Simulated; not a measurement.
# A failed many-body run on SnS (puckered monolayer (GeS type))

A first try at the G0W0 gap of SnS (puckered monolayer (GeS type)), what the program said, and an input that works.

Main program and level: unnamed code; G0W0 on PBE, plane waves, PAW; PAW set soft_1.

### Step 1. Starting point

The cell holds 4 atoms: 2 Sn and 2 S. Its edges and angles: a = 4.320 Å, b = 4.069 Å, c = 28.900 Å, α = 90.0°, β = 90.0°, γ = 90.0°. Vacuum lies along c.

The structure was relaxed with PBE. The runs that relaxed it are not among those shown. The Coulomb interaction is cut off across the vacuum.

### Step 2. First try

input.yaml

```yaml
crystal:
  lattice:
    - [4.3204508104, 0.0, 0.0]
    - [0.0, 4.0691825587, 0.0]
    - [0.0, 0.0, 28.9]
  atoms:
    - { symbol: Sn, position: [0.0908277347, 0.0, 0.5493974955] }
    - { symbol: S, position: [0.5091722653, 0.5, 0.5394904104] }
    - { symbol: Sn, position: [0.5908277347, 0.5, 0.4506025045] }
    - { symbol: S, position: [0.0091722653, 0.0, 0.4605095896] }
  periodic: [true, true, false]
kpoints:
  mp_grid: { grid: [4, 4, 1] }
hamiltonian:
  xc: pbe
  pseudopotentials: { kind: paw, paw: { folder: soft_1 } }
scf:
  occupations: { method: fermi_dirac, width: 2.0 }
gw:
  n_empty_bands: 536
  ecut_chi: 60
  qp_bands: [v2, c2]
  qp_kpoints: band_edges
  screening: { model: contour_deformation }
```

Command:

```bash
$ dft run input.yaml --threads 3 --pin off --max-ram 92160MiB --backend cuda --events-out ev --progress --plain --runs-dir out --devices 1 --max-vram 13GiB
```

Numbers of over 12 decimals in the logs are rounded to 6 here.

The program printed:

```text
band count auto-derived: 200 (N_el = 40.0; filled up to band 20; 24 by the electrons, moments and atoms)
GPUs: using 1 of 1 available (devices: 1).
Engine: dft, x86_64-unknown-linux-gnu
Pseudopotentials: kind: paw
Pseudopotential: Sn, paw, valence charge 14, recommended cutoff 420 eV (normal), soft_1/Sn.paw
Pseudopotential: S, paw, valence charge 6, recommended cutoff 420 eV (normal), soft_1/S.paw
Functional definition: PBE
  parameter kappa = 0.804
  parameter beta = 0.066725
  exchange = pbe_x(kappa = kappa, mu = beta*pi^2/3)
  correlation = pbe_c(beta = beta)
device memory: the entry about to start is reckoned to put 6.3 GiB on a device that reports 38.9 GiB free (of which the cap on the GPU budget leaves the run 13.0 GiB)
GPU FFT provider: cuFFT
GPU libraries: cuBLAS 13.8.2, cuFFT 12.4.0, cuSOLVER 12.3.4
Crystal: 4 atoms, lattice volume = 508.082 Å³
Basis set: ecut = 420 eV, 9895 PW (Γ)
Bands: 200, of which v1, the nominal top of the filled ones, is band 20 counted from 1 (19 counted from 0)
Symmetry: 4 space group operations
Space group: Pmn21 (ITA 31), of the structure as read, at distance tolerance 8.0e-5 Å
k-points: 9 of 16 (time reversal used)
Non-local potential: Sn, projectors of the file, l = 0: 2, l = 1: 2, l = 2: 2, l = 3: 1
Non-local potential: S, projectors of the file, l = 0: 2, l = 1: 2, l = 2: 1
PAW form: soft (Blöchl's): semilocal exchange-correlation on the pseudo side does not see the compensation charge
PAW one-centre angular grid: Sn, 590 points (default); XC on 64 Gauss nodes
PAW one-centre angular grid: S, 110 points (default); XC on 64 Gauss nodes
Initial density: superposition of atomic densities (neutral atoms: chi_scale 0, normalization atom)
Initial wavefunctions: pseudopotential atomic-orbital guess
GPU buffer pool allocated for 180000 grid points (all kernels)
GPU transforms: local potential and band sums: pruned to the plane-wave sphere, on 30×27×200
Functional: x = pbe(κ = 0.804, μ = 0.219515), c = pbe(β = 0.066725)
SCF iter   1: F=—  HF=-13867.412105 eV  |F-HF|=—  |Δ(HF+E_count)|=         —  Δρ=6.73e-3  dr2=1.88e0  ethr=3.10e-3  ⟨swp⟩=14.7  Hψ=15577  notcnv=0
preconditioner: auto → LDOS  [metal: Δε(μ)=2.268 eV  Ē_g=34.298 eV  σ=2.000 eV  W_gap=0.27  n_scr=52 (ndim 8)  ℏωp=10.4 eV  f_vac=0.739  D(μ)=2.18/eV (n_scr^D=8)  β→1.0]
SCF iter   2: F=—  HF=-13867.129308 eV  |F-HF|=—  |Δ(HF+E_count)|=   2.83e-1  Δρ=1.86e-3  dr2=3.61e-1  ethr=3.10e-3  ⟨swp⟩=1.0  Hψ=2070  notcnv=0
SCF iter   3: F=—  HF=-13867.046006 eV  |F-HF|=—  |Δ(HF+E_count)|=   8.33e-2  Δρ=1.52e-3  dr2=2.23e-2  ethr=9.03e-4  ⟨swp⟩=1.0  Hψ=1800  notcnv=0
SCF iter   4: F=—  HF=-13867.041773 eV  |F-HF|=—  |Δ(HF+E_count)|=   4.23e-3  Δρ=5.54e-4  dr2=2.43e-3  ethr=5.59e-5  ⟨swp⟩=2.6  Hψ=3192  notcnv=0
SCF iter   5: F=—  HF=-13867.042081 eV  |F-HF|=—  |Δ(HF+E_count)|=   3.08e-4  Δρ=7.99e-5  dr2=1.15e-4  ethr=6.08e-6  ⟨swp⟩=3.6  Hψ=3083  notcnv=0
SCF iter   6: F=—  HF=-13867.042141 eV  |F-HF|=—  |Δ(HF+E_count)|=   6.04e-5  Δρ=5.42e-5  dr2=2.44e-5  ethr=2.89e-7  ⟨swp⟩=3.7  Hψ=3499  notcnv=0
SCF iter   7: F=—  HF=-13867.042137 eV  |F-HF|=—  |Δ(HF+E_count)|=   4.48e-6  Δρ=7.97e-6  dr2=1.11e-6  ethr=6.10e-8  ⟨swp⟩=3.3  Hψ=3408  notcnv=0
SCF iter   8: F=-13867.042137 eV  HF=-13867.042137 eV  |F-HF|=1.91e-8  |Δ(HF+E_count)|=   2.87e-7  Δρ=2.14e-6  dr2=4.80e-8  ethr=2.50e-10  ⟨swp⟩=26.8  Hψ=19659  notcnv=0
Error: refused after 8 iterations: slab_electrons_in_vacuum = 1.31e-3 (threshold 1.00e-6); electrons that its smearing lays highest leave the slab for the vacuum on both its sides, from a quarter of the vector that does not repeat out to the cut: the least energy of a wave there at their k-point stands 18.8 eV under their level, and 1.31e-3 e/Å² of theirs stand a quarter out or further, so that the energy and levels can hang on that vector's length. Under a cutoff below the recommended one the basis itself can leave a density there or draw electrons out: first raise basis.ecutwfc. Narrow scf.occupations.width, or fill by another scf.occupations.method. [rest of the remark cut]
```

Wall time 6.3 s (1 × NVIDIA H100 80GB HBM3 (shared by 6 runs) with 3 threads of AMD EPYC 7R13 (Zen 3), shared host); peak memory 1 GiB.

In the SCF lines HF is the Harris–Foulkes energy and dr2 the Hartree energy of the density residual, in eV; the loop may stop once dr2 is under the threshold and the program's other checks hold. Hψ counts applications of the Hamiltonian.

Q: What is the fault?

Residual by cycle:

cycle, log10 residual and a bar from the least value:
```
        1        0.3 ##############################
        2       -0.4 ###########################
        3       -1.7 ######################
        4       -2.6 ###################
        5       -3.9 #############
        6       -4.6 ###########
        7       -6.0 #####
        8       -7.3
```

The run ended with an error.

After 8 cycles the residual stands at 4.8e-8.

The program's message: “Error: refused after 8 iterations: slab_electrons_in_vacuum = 1.31e-3 (threshold 1.00e-6); electrons that its smearing lays highest leave the slab for the vacuum on both its sides, from a quarter of t …”

The fault: smeared occupations of electronvolts. A wide smearing fills conduction states and empties valence ones, so the start is no longer the insulator.

### Step 3. A better input

Now the one-shot GW correction: screening in the RPA, then the self-energy of the levels asked for. This step takes PAW set soft_1 files.

Edit input.yaml of step 2 so:

```diff
@@ -17,6 +17,6 @@
 scf:
-  occupations: { method: fermi_dirac, width: 2.0 }
+  occupations: { method: fixed }
 gw:
-  n_empty_bands: 536
-  ecut_chi: 60
+  n_empty_bands: 618
+  ecut_chi: 66.0
   qp_bands: [v2, c2]
```

The program printed:

```text
GPUs: using 1 of 1 available (devices: 1).
[...]
GPU FFT provider: cuFFT
GPU libraries: cuBLAS 13.8.2, cuFFT 12.4.0, cuSOLVER 12.3.4
Crystal: 4 atoms, lattice volume = 508.082 Å³
Basis set: ecut = 420 eV, 9895 PW (Γ)
Bands: 24, of which v1, the nominal top of the filled ones, is band 20 counted from 1 (19 counted from 0)
[... 1 set-up line as in the run before ...]
[...]
k-points: 9 of 16 (time reversal used)
[...]
GPU buffer pool allocated for 180000 grid points (all kernels)
[...]
SCF iter   1: F=—  HF=-13855.250853 eV  |F-HF|=—  |Δ(HF+E_count)|=         —  Δρ=1.65e-2  dr2=3.18e0  ethr=3.10e-3  ⟨swp⟩=8.0  Hψ=1148  notcnv=0  defer=17
[...]
SCF iter   8: F=-13854.382498 eV  HF=-13854.382498 eV  |F-HF|=5.84e-8  |Δ(HF+E_count)|=   8.44e-7  Δρ=4.16e-6  dr2=5.62e-8  ethr=2.50e-10  ⟨swp⟩=14.7  Hψ=1242  notcnv=0
SCF 1 converged in 8 iterations: F = -13854.382498 eV  dr2 = 5.62e-8
[...]
1    19     -5.4283   -16.2696     1.3771   -14.4093  0.7251    -5.9183    -5.9114  root
     1    20     -5.1314   -16.2794     1.4781   -14.2679  0.7234    -5.6738    -5.6648  root
     1    21     -2.4307    -5.7429    -3.0734    -9.2435  0.7647    -1.9980    -2.0034  root
     1    22     -2.2777    -7.8459    -3.3137   -11.6727  0.7510    -1.7570    -1.7646  root
[...]
4    19     -5.7582   -15.7712     1.4710   -13.7586  0.7203    -6.3102    -6.2998  root
     4    20     -4.9712   -16.1584     1.2808   -14.3690  0.7279    -5.4873    -5.4797  root
     4    21     -2.5379    -7.1308    -3.2076   -10.8216  0.7583    -2.0481    -2.0547  root
     4    22     -1.7181    -8.7566    -3.3491   -12.6974  0.7414    -1.1144    -1.1265  root
     6    19     -4.9486   -15.1465     0.8271   -13.8551  0.7353    -5.4187    -5.4130  root *
     6    20     -4.9486   -15.1465     0.8271   -13.8551  0.7353    -5.4187    -5.4130  root *
     6    21     -2.6972    -8.9101    -2.9574   -12.3600  0.7514    -2.1983    -2.2047  root *
     6    22     -2.6972    -8.9101    -2.9574   -12.3600  0.7514    -2.1983    -2.2047  root *
[key lines of the parts left out:]
SCF converged after 8 iterations
Free energy (F): -13854.382498 eV
Fermi energy:    -4.805911 eV
```

Run time: 23 s. Hardware: 1 × NVIDIA H100 80GB HBM3 (shared by 6 runs) with 3 threads; peak memory 2.6 GiB.

Numbers from this step:

| Item | Value |
| --- | --- |
| bands summed | 638 |
| plane waves in the screening matrix | 591 |
| q-points in the mesh | 16 |
| G0W0 gap on the mesh | 2.733 eV |
| k of the valence top | 0, 0, 0 |
| k of the conduction bottom | 0, 0, 0 |
| starting gap on the mesh | 1.883 eV |
| Z at the valence top | 0.7229 |
| Z at the conduction bottom | 0.7713 |
| least direct G0W0 gap on the computed points | 2.733 eV |

The gap on the mesh goes from 1.88 eV to 2.73 eV, a correction of +0.85 eV. Between the two edge states, bare exchange in place of the xc potential would open the gap by 5.32 eV, and correlation takes back 4.47 eV.

### Step 4. Results

```json
{
 "first try": "crashed after 6.3 s",
 "better run": "G0W0 gap on the mesh 2.73 eV (4×4×1 mesh, 618 empty bands, screening to 66 eV, PAW set soft_1 files)"
}
```

The second run differs in: empty bands, screening cutoff (eV) and smearing (eV). Bands and cutoff are finite, so the gap is not at the basis limit. The miss can reach some tenths of an eV and take either sign; the mesh is an error of its own. The mesh in the plane is coarse for a sheet; gap and any exciton binding can still move on denser ones. The many-body steps are scalar-relativistic: spin-orbit coupling is not in them.

[Paths, hosts, dates, memory and timing lines, banners, echoed tables and standing remarks are left out of the program output.]

[Logs are printed without paths, hosts, clocks, repeated set-up lines and the standing remarks that a program may print on its own settings, such as how far it seeks lower states.]

[Runs of the session that timed out or met a known fault of the program may be left out.]

[Cells called generated may have been cut or substituted from an entry of the Crystallography Open Database or the Materials Project.]

[Hosts, paths, dates, database ids (printed as entryN), source tags and the programs' standing remarks are cut or masked in the printed files.]
